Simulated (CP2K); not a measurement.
# Inner-shell spectrum of 2-methoxypyridine, part 2 of 2

Aim: the absorption lines of gas-phase 2-methoxypyridine (C K edge), atom by atom, and how they depend on functional, basis and the core-level correction.

CP2K 2026.2; core excitations of 2-methoxypyridine by linear-response TDDFT with core-valence separation.

So far. Step 2 (Geometry): The optimisation converged. Bond lengths (Å): C1–O2 1.445, O2–C3 1.365, C3–C4 1.409, C3–N8 1.333, C4–C5 1.387, C5–C6 1.404, C6–C7 1.391, C7–N8 1.350, C–H 1.088 to 1.098.

### Step 4. GW2X correction, C K edge

Level of this step: core excitations by linear-response TDDFT with core-valence separation, all-electron GAPW, PBEh(45%), GW2X correction of the core level (CP2K).

Changed: GW2X switched on. The orbitals of the earlier run with this functional and basis are copied in, so most of the SCF is skipped.

The input, run.inp:

```
&GLOBAL
  PROJECT mol
  RUN_TYPE ENERGY
  PRINT_LEVEL LOW
  PREFERRED_DIAG_LIBRARY SCALAPACK
&END GLOBAL
&FORCE_EVAL
  &DFT
    BASIS_SET_FILE_NAME EMSL_BASIS_SETS
    POTENTIAL_FILE_NAME POTENTIAL
    AUTO_BASIS RI_XAS MEDIUM
    CHARGE 0
    &MGRID
      CUTOFF 300
      REL_CUTOFF 50
      NGRIDS 5
    &END MGRID
    &QS
      METHOD GAPW
    &END QS
    &POISSON
      PERIODIC NONE
      PSOLVER WAVELET
    &END POISSON
    &SCF
      SCF_GUESS RESTART
      EPS_SCF 1.0E-07
      MAX_SCF 60
    &END SCF
    &XC
      &XC_FUNCTIONAL
        &HYB_GGA_XC_PBEH
          _BETA 0.45
        &END HYB_GGA_XC_PBEH
      &END XC_FUNCTIONAL
      &HF
        FRACTION 0.45
        &MEMORY
          MAX_MEMORY 4800
        &END MEMORY
      &END HF
    &END XC
    &XAS_TDP
      &DONOR_STATES
        DEFINE_EXCITED BY_INDEX
        ATOM_LIST 1 3 4 5 6 7
        STATE_TYPES 1s 1s 1s 1s 1s 1s
        N_SEARCH 8
        LOCALIZE
      &END DONOR_STATES
      TAMM_DANCOFF T
      N_EXCITED 30
      GRID C 150 200
      &KERNEL
        RI_REGION 3
        &XC_FUNCTIONAL
          &HYB_GGA_XC_PBEH
            _BETA 0.45
          &END HYB_GGA_XC_PBEH
        &END XC_FUNCTIONAL
        &EXACT_EXCHANGE
          FRACTION 0.45
        &END EXACT_EXCHANGE
      &END KERNEL
      &GW2X
      &END GW2X
    &END XAS_TDP
    &LOCALIZE
    &END LOCALIZE
  &END DFT
  &SUBSYS
    &CELL
      ABC 15 15 15
      PERIODIC NONE
    &END CELL
    &TOPOLOGY
      &CENTER_COORDINATES
      &END CENTER_COORDINATES
    &END TOPOLOGY
    &COORD
      C    -2.586620    0.432053   -0.624896
      O    -1.432530   -0.268276   -1.140432
      C    -0.288091   -0.168315   -0.403044
      C     0.854197   -0.814875   -0.916053
      C     2.027504   -0.731418   -0.180254
      C     2.035085   -0.017254    1.028512
      C     0.851496    0.589180    1.435422
      N    -0.302203    0.521121    0.738046
      H    -3.376400    0.251514   -1.360961
      H    -2.873803    0.040518    0.359611
      H    -2.381337    1.506915   -0.530959
      H     0.795160   -1.352620   -1.860257
      H     2.933883   -1.217149   -0.542458
      H     2.936189    0.066895    1.633163
      H     0.807468    1.161711    2.364558
    &END COORD
    &KIND C
      BASIS_SET aug-cc-pVDZ
      POTENTIAL ALL
    &END KIND
    &KIND O
      BASIS_SET aug-cc-pVDZ
      POTENTIAL ALL
    &END KIND
    &KIND N
      BASIS_SET aug-cc-pVDZ
      POTENTIAL ALL
    &END KIND
    &KIND H
      BASIS_SET aug-cc-pVDZ
      POTENTIAL ALL
    &END KIND
  &END SUBSYS
&END FORCE_EVAL
```

Command:

```
$ OMP_NUM_THREADS=2 cp2k.psmp -i run.inp -o run.out
```

Numbers of over 12 decimals in the logs are rounded to 6 here.

Output:

```text
 [... SCF ...]
 Total energy:                                              -362.470714
 [...]
  # Start of calculations for donor state of type 1s for atom   5 of kind C
    The following localized MO(s) have been associated with the donor state(s)
    based on the overlap with the components of a minimal STO basis:
                                             Spin   MO index     overlap(sum)
                                                1          6          0.98034
    The next best overlap for spin 1 is 0.00000 for MO with index    1
    Mulliken population analysis retricted to the associated MO(s) yields:
                                                  Spin  MO index     charge
                                                     1         6      0.979
    - GW2X correction for donor MO with spin  1 and MO index    6:
                             iteration                convergence (eV)
                                     1                       11.151621
                                     2                        2.075087
                                     3                        0.028089
                                     4                        0.000005
      Final GW2X shift for this donor MO (eV):   5.850329
    Calculations done:
    First singlet XAS excitation energy (eV):                287.096518
    Ionization potentials for XPS (GW2X):                    292.498139
  # Start of calculations for donor state of type 1s for atom   7 of kind C
    The following localized MO(s) have been associated with the donor state(s)
    based on the overlap with the components of a minimal STO basis:
                                             Spin   MO index     overlap(sum)
                                                1          5          0.98658
    The next best overlap for spin 1 is 0.00000 for MO with index    1
    Mulliken population analysis retricted to the associated MO(s) yields:
                                                  Spin  MO index     charge
                                                     1         5      0.986
    - GW2X correction for donor MO with spin  1 and MO index    5:
                             iteration                convergence (eV)
[...]
Final GW2X shift for this donor MO (eV):   5.720119
    Calculations done:
    First singlet XAS excitation energy (eV):                287.456008
    Ionization potentials for XPS (GW2X):                    292.808479
  # Computing the RI 3-center Exchange integrals for batch    2(/   3) of 2 atoms of kind: C
  # Start of calculations for donor state of type 1s for atom   4 of kind C
    The following localized MO(s) have been associated with the donor state(s)
    based on the overlap with the components of a minimal STO basis:
                                             Spin   MO index     overlap(sum)
[...]
The following localized MO(s) have been associated with the donor state(s)
    based on the overlap with the components of a minimal STO basis:
                                             Spin   MO index     overlap(sum)
[...]
The next best overlap for spin 1 is 0.00000 for MO with index    1
    Mulliken population analysis retricted to the associated MO(s) yields:
                                                  Spin  MO index     charge
[...]
- GW2X correction for donor MO with spin  1 and MO index    8:
                             iteration                convergence (eV)
[...]
Final GW2X shift for this donor MO (eV):   5.773413
    Calculations done:
    First singlet XAS excitation energy (eV):                287.488234
    Ionization potentials for XPS (GW2X):                    291.880478
  # Computing the RI 3-center Exchange integrals for batch    3(/   3) of 2 atoms of kind: C
  # Start of calculations for donor state of type 1s for atom   1 of kind C
    The following localized MO(s) have been associated with the donor state(s)
    based on the overlap with the components of a minimal STO basis:
                                             Spin   MO index     overlap(sum)
[...]
The next best overlap for spin 1 is 0.00000 for MO with index    1
    Mulliken population analysis retricted to the associated MO(s) yields:
                                                  Spin  MO index     charge
[...]
- GW2X correction for donor MO with spin  1 and MO index    4:
                             iteration                convergence (eV)
[...]
Final GW2X shift for this donor MO (eV):   6.604597
    Calculations done:
    First singlet XAS excitation energy (eV):                291.572407
    Ionization potentials for XPS (GW2X):                    293.716197
  # Start of calculations for donor state of type 1s for atom   3 of kind C
    The following localized MO(s) have been associated with the donor state(s)
    based on the overlap with the components of a minimal STO basis:
                                             Spin   MO index     overlap(sum)
                                                1          3          0.98826
    The next best overlap for spin 1 is 0.00000 for MO with index    1
    Mulliken population analysis retricted to the associated MO(s) yields:
                                                  Spin  MO index     charge
                                                     1         3      0.988
    - GW2X correction for donor MO with spin  1 and MO index    3:
                             iteration                convergence (eV)
[...]
3                        0.026584
                                     4                        0.000004
      Final GW2X shift for this donor MO (eV):   5.604313
    Calculations done:
    First singlet XAS excitation energy (eV):                289.081822
    Ionization potentials for XPS (GW2X):                    294.187854
  !===========================================================================!
  !     End of TDDFPT driven X-rays absorption spectroscopy calculations      !
  !===========================================================================!
 ENERGY| Total FORCE_EVAL ( QS ) energy [hartree]           -360.612031
```

Wall time 64 s (2 threads of Arm Neoverse V2, shared host); peak memory 3.8 GiB; 1.9 min of CPU time.

The closing ENERGY line (-360.612 Ha) differs from the SCF total energy (-362.471 Ha); it is printed after the GW2X step and isn't used here.

Against PBEh(45%) in aug-cc-pVDZ, the leading lines move by +6.60 eV (C1, to 291.57), +5.60 eV (C3, to 289.08), +5.74 eV (C4, to 287.11), +5.85 eV (C5, to 287.10), +5.78 eV (C6, to 287.49) and +5.72 eV (C7, to 287.46). The next line of C1 over the strength cut lies 0.70 eV higher, against 0.33.

```csv
atom,GW2X shift (eV),core ionisation energy (eV),leading line (eV),term value (eV)
C1,6.60,293.72,291.57,2.15
C3,5.60,294.19,289.08,5.11
C4,5.74,291.96,287.11,4.85
C5,5.85,292.50,287.10,5.40
C6,5.77,291.88,287.49,4.39
C7,5.72,292.81,287.46,5.35
```

### Step 5. Another basis, C K edge

Changed: basis from aug-cc-pVDZ to pc-2.

The input, run.inp:

```
&GLOBAL
  PROJECT mol
  RUN_TYPE ENERGY
  PRINT_LEVEL LOW
  PREFERRED_DIAG_LIBRARY SCALAPACK
&END GLOBAL
&FORCE_EVAL
  &DFT
    BASIS_SET_FILE_NAME EMSL_BASIS_SETS
    POTENTIAL_FILE_NAME POTENTIAL
    AUTO_BASIS RI_XAS MEDIUM
    CHARGE 0
    &MGRID
      CUTOFF 300
      REL_CUTOFF 50
      NGRIDS 5
    &END MGRID
    &QS
      METHOD GAPW
    &END QS
    &POISSON
      PERIODIC NONE
      PSOLVER WAVELET
    &END POISSON
    &SCF
      SCF_GUESS ATOMIC
      EPS_SCF 1.0E-07
      MAX_SCF 60
    &END SCF
    &XC
      &XC_FUNCTIONAL
        &HYB_GGA_XC_PBEH
          _BETA 0.45
        &END HYB_GGA_XC_PBEH
      &END XC_FUNCTIONAL
      &HF
        FRACTION 0.45
        &MEMORY
          MAX_MEMORY 4800
        &END MEMORY
      &END HF
    &END XC
    &XAS_TDP
      &DONOR_STATES
        DEFINE_EXCITED BY_INDEX
        ATOM_LIST 1 3 4 5 6 7
        STATE_TYPES 1s 1s 1s 1s 1s 1s
        N_SEARCH 8
        LOCALIZE
      &END DONOR_STATES
      TAMM_DANCOFF T
      N_EXCITED 30
      GRID C 150 200
      &KERNEL
        RI_REGION 3
        &XC_FUNCTIONAL
          &HYB_GGA_XC_PBEH
            _BETA 0.45
          &END HYB_GGA_XC_PBEH
        &END XC_FUNCTIONAL
        &EXACT_EXCHANGE
          FRACTION 0.45
        &END EXACT_EXCHANGE
      &END KERNEL
    &END XAS_TDP
    &LOCALIZE
    &END LOCALIZE
  &END DFT
  &SUBSYS
    &CELL
      ABC 15 15 15
      PERIODIC NONE
    &END CELL
    &TOPOLOGY
      &CENTER_COORDINATES
      &END CENTER_COORDINATES
    &END TOPOLOGY
    &COORD
      C    -2.586620    0.432053   -0.624896
      O    -1.432530   -0.268276   -1.140432
      C    -0.288091   -0.168315   -0.403044
      C     0.854197   -0.814875   -0.916053
      C     2.027504   -0.731418   -0.180254
      C     2.035085   -0.017254    1.028512
      C     0.851496    0.589180    1.435422
      N    -0.302203    0.521121    0.738046
      H    -3.376400    0.251514   -1.360961
      H    -2.873803    0.040518    0.359611
      H    -2.381337    1.506915   -0.530959
      H     0.795160   -1.352620   -1.860257
      H     2.933883   -1.217149   -0.542458
      H     2.936189    0.066895    1.633163
      H     0.807468    1.161711    2.364558
    &END COORD
    &KIND C
      BASIS_SET pc-2
      POTENTIAL ALL
    &END KIND
    &KIND O
      BASIS_SET pc-2
      POTENTIAL ALL
    &END KIND
    &KIND N
      BASIS_SET pc-2
      POTENTIAL ALL
    &END KIND
    &KIND H
      BASIS_SET pc-2
      POTENTIAL ALL
    &END KIND
  &END SUBSYS
&END FORCE_EVAL
```

Output:

```text
 [... SCF ...]
 Total energy:                                              -362.556515
 [...]
  # Start of calculations for donor state of type 1s for atom   5 of kind C
    The following localized MO(s) have been associated with the donor state(s)
    based on the overlap with the components of a minimal STO basis:
                                             Spin   MO index     overlap(sum)
                                                1          6          0.99870
[...]
Mulliken population analysis retricted to the associated MO(s) yields:
                                                  Spin  MO index     charge
                                                     1         3      0.999
    Calculations done:
    First singlet XAS excitation energy (eV):                283.224102
  !===========================================================================!
  !     End of TDDFPT driven X-rays absorption spectroscopy calculations      !
  !===========================================================================!
 ENERGY| Total FORCE_EVAL ( QS ) energy [hartree]           -362.556515
```

Elapsed: 3.5 min, on 2 threads; peak memory 6.2 GiB; 6.5 min of CPU time.

Against PBEh(45%) in aug-cc-pVDZ, the leading lines move by -0.18 eV (C1, to 284.79), -0.26 eV (C3, to 283.22), -0.27 eV (C4, to 281.10), -0.31 eV (C5, to 280.94), -0.28 eV (C6, to 281.43) and -0.29 eV (C7, to 281.45); the strength of C1's goes from 0.0403 to 0.0483. The next line of C1 over the strength cut lies 0.62 eV higher, against 0.33.

```csv
atom,energy (eV),states,"strength, one atom"
C1 (bonded to O and 3 H),284.79,1,0.0483
,285.41,1,0.0041
,286.01,1,0.0359
,286.35,1,0.0341
"C3 (bonded to C, N and O)",283.22,1,0.0689
,287.87,1,0.0241
,288.43,1,0.0021
,288.57,1,0.0017
C4 (bonded to 2 C and H),281.10,1,0.0467
,283.00,1,0.0027
,284.46,1,0.0160
,285.85,1,0.0035
C5 (bonded to 2 C and H),280.94,1,0.0585
,284.60,1,0.0174
,286.53,1,0.0022
,287.69,1,0.0038
C6 (bonded to 2 C and H),281.43,1,0.0523
,284.14,1,0.0164
,285.98,1,0.0016
,287.27,2,0.0162
"C7 (bonded to C, N and H)",281.45,1,0.0597
,285.32,1,0.0183
,286.68,1,0.0031
,288.13,1,0.0032
```

### Step 6. A changed run, C K edge

In this try the input is made faulty on purpose, to show what that does.

The input, run.inp:

```
&GLOBAL
  PROJECT mol
  RUN_TYPE ENERGY
  PRINT_LEVEL LOW
  PREFERRED_DIAG_LIBRARY SCALAPACK
&END GLOBAL
&FORCE_EVAL
  &DFT
    BASIS_SET_FILE_NAME EMSL_BASIS_SETS
    POTENTIAL_FILE_NAME POTENTIAL
    AUTO_BASIS RI_XAS MEDIUM
    CHARGE 0
    &MGRID
      CUTOFF 300
      REL_CUTOFF 50
      NGRIDS 5
    &END MGRID
    &QS
      METHOD GAPW
    &END QS
    &POISSON
      PERIODIC NONE
      PSOLVER WAVELET
    &END POISSON
    &SCF
      SCF_GUESS ATOMIC
      EPS_SCF 1.0E-07
      MAX_SCF 60
    &END SCF
    &XC
      &XC_FUNCTIONAL
        &HYB_GGA_XC_PBEH
          _BETA 0.45
        &END HYB_GGA_XC_PBEH
      &END XC_FUNCTIONAL
      &HF
        FRACTION 0.45
        &MEMORY
          MAX_MEMORY 4800
        &END MEMORY
      &END HF
    &END XC
    &XAS_TDP
      &DONOR_STATES
        DEFINE_EXCITED BY_INDEX
        ATOM_LIST 1 3 4 5 6 7
        STATE_TYPES 1s 1s 1s 1s 1s 1s
        N_SEARCH 8
        LOCALIZE
      &END DONOR_STATES
      TAMM_DANCOFF T
      N_EXCITED 30
      GRID C 150 200
      &KERNEL
        RI_REGION 3
        &XC_FUNCTIONAL
          &HYB_GGA_XC_PBEH
            _BETA 0.45
          &END HYB_GGA_XC_PBEH
        &END XC_FUNCTIONAL
        &EXACT_EXCHANGE
          FRACTION 0.45
        &END EXACT_EXCHANGE
      &END KERNEL
    &END XAS_TDP
    &LOCALIZE
    &END LOCALIZE
  &END DFT
  &SUBSYS
    &CELL
      ABC 9 9 9
      PERIODIC NONE
    &END CELL
    &TOPOLOGY
      &CENTER_COORDINATES
      &END CENTER_COORDINATES
    &END TOPOLOGY
    &COORD
      C    -2.586620    0.432053   -0.624896
      O    -1.432530   -0.268276   -1.140432
      C    -0.288091   -0.168315   -0.403044
      C     0.854197   -0.814875   -0.916053
      C     2.027504   -0.731418   -0.180254
      C     2.035085   -0.017254    1.028512
      C     0.851496    0.589180    1.435422
      N    -0.302203    0.521121    0.738046
      H    -3.376400    0.251514   -1.360961
      H    -2.873803    0.040518    0.359611
      H    -2.381337    1.506915   -0.530959
      H     0.795160   -1.352620   -1.860257
      H     2.933883   -1.217149   -0.542458
      H     2.936189    0.066895    1.633163
      H     0.807468    1.161711    2.364558
    &END COORD
    &KIND C
      BASIS_SET aug-cc-pVDZ
      POTENTIAL ALL
    &END KIND
    &KIND O
      BASIS_SET aug-cc-pVDZ
      POTENTIAL ALL
    &END KIND
    &KIND N
      BASIS_SET aug-cc-pVDZ
      POTENTIAL ALL
    &END KIND
    &KIND H
      BASIS_SET aug-cc-pVDZ
      POTENTIAL ALL
    &END KIND
  &END SUBSYS
&END FORCE_EVAL
```

Output:

```text
 [... SCF ...]
 *** WARNING in pw/ps_wavelet_methods.F:234 :: Density non-zero on the ***
 *** edges of the unit cell: wrong results in WAVELET solver           ***
 *** WARNING in pw/ps_wavelet_methods.F:234 :: Density non-zero on the ***
 *** edges of the unit cell: wrong results in WAVELET solver           ***
 *** WARNING in pw/ps_wavelet_methods.F:234 :: Density non-zero on the ***
 *** edges of the unit cell: wrong results in WAVELET solver           ***
 *** WARNING in pw/ps_wavelet_methods.F:234 :: Density non-zero on the ***
[...]
Mulliken population analysis retricted to the associated MO(s) yields:
                                                  Spin  MO index     charge
                                                     1         3      0.988
    Calculations done:
    First singlet XAS excitation energy (eV):                283.475840
  !===========================================================================!
  !     End of TDDFPT driven X-rays absorption spectroscopy calculations      !
  !===========================================================================!
 ENERGY| Total FORCE_EVAL ( QS ) energy [hartree]           -362.470893
[key lines of the parts left out:]
Total energy:                                              -362.470893
```

The job ended after 1.9 min (2 threads; peak memory 2.6 GiB).

The input has a fault: the box is far too small for the diffuse states. Against PBEh(45%) in aug-cc-pVDZ, the leading lines move by -0.02 eV (C1, to 284.95), 0.00 eV (C3, to 283.48), -0.01 eV (C4, to 281.36), 0.00 eV (C5, to 281.25), +0.01 eV (C6, to 281.72) and -0.01 eV (C7, to 281.73). The next line of C1 over the strength cut lies 0.67 eV higher, against 0.33.

```csv
atom,energy (eV),states,"strength, one atom"
C1 (bonded to O and 3 H),284.95,1,0.0398
,285.62,1,0.0072
,285.68,1,0.0105
,285.82,1,0.0089
"C3 (bonded to C, N and O)",283.48,1,0.0652
,287.83,1,0.0122
,288.84,1,0.0044
,289.26,1,0.0098
C4 (bonded to 2 C and H),281.36,1,0.0447
,283.29,1,0.0025
,284.49,1,0.0102
,285.36,1,0.0018
C5 (bonded to 2 C and H),281.25,1,0.0556
,283.25,1,0.0020
,285.20,1,0.0085
,285.99,1,0.0073
C6 (bonded to 2 C and H),281.72,1,0.0500
,284.52,1,0.0094
,285.52,1,0.0045
,285.67,1,0.0017
"C7 (bonded to C, N and H)",281.73,1,0.0566
,285.28,1,0.0113
,286.62,1,0.0015
,286.72,1,0.0022
```

### Step 7. The C K edge level by level

```csv
level,exact exchange (%),C1 (eV),C3 (eV),C4 (eV),C5 (eV),C6 (eV),C7 (eV)
PBEh(45%),45,284.97,283.48,281.37,281.25,281.71,281.74
PBEh(45%) + GW2X,45,291.57,289.08,287.11,287.10,287.49,287.46
```

Leading lines.

### Step 8. Summary of results

```json
{"C 1s ionisation energy, PBEh(45%) + GW2X": "C1 293.72, C3 294.19, C4 291.96, C5 292.50, C6 291.88 and C7 292.81 eV", "C K edge, leading lines, PBEh(45%) + GW2X": "C1 291.57 eV, C3 289.08 eV, C4 287.11 eV, C5 287.10 eV, C6 287.49 eV and C7 287.46 eV"}
```

In words: At PBEh(45%) + GW2X the leading lines run from C5 (bonded to 2 C and H) to C1 (bonded to O and 3 H) over 4.47 eV. Not shown: PBE at the C K edge, which gave a spurious low root or one that runs against the share of exact exchange. Lines are vertical, at one geometry, with no vibrational structure. GW2X ionisation energies and lines can be off by 1 to 2 eV either way, and a good line position may hide errors that cancel. These values hold no scalar relativity, about 0.1 eV for C 1s. Rydberg lines, and the discretised continuum above threshold, depend on the basis and the box.

[Banner, clock and machine lines of the logs are left out without a mark of their own.]

[Logs are printed without paths, hosts, clocks, repeated set-up lines and the standing remarks that a program may print on its own settings, such as how far it seeks lower states.]

[Hosts, paths, dates, database ids (printed as entryN), source tags and the programs' standing remarks are cut or masked in the printed files.]
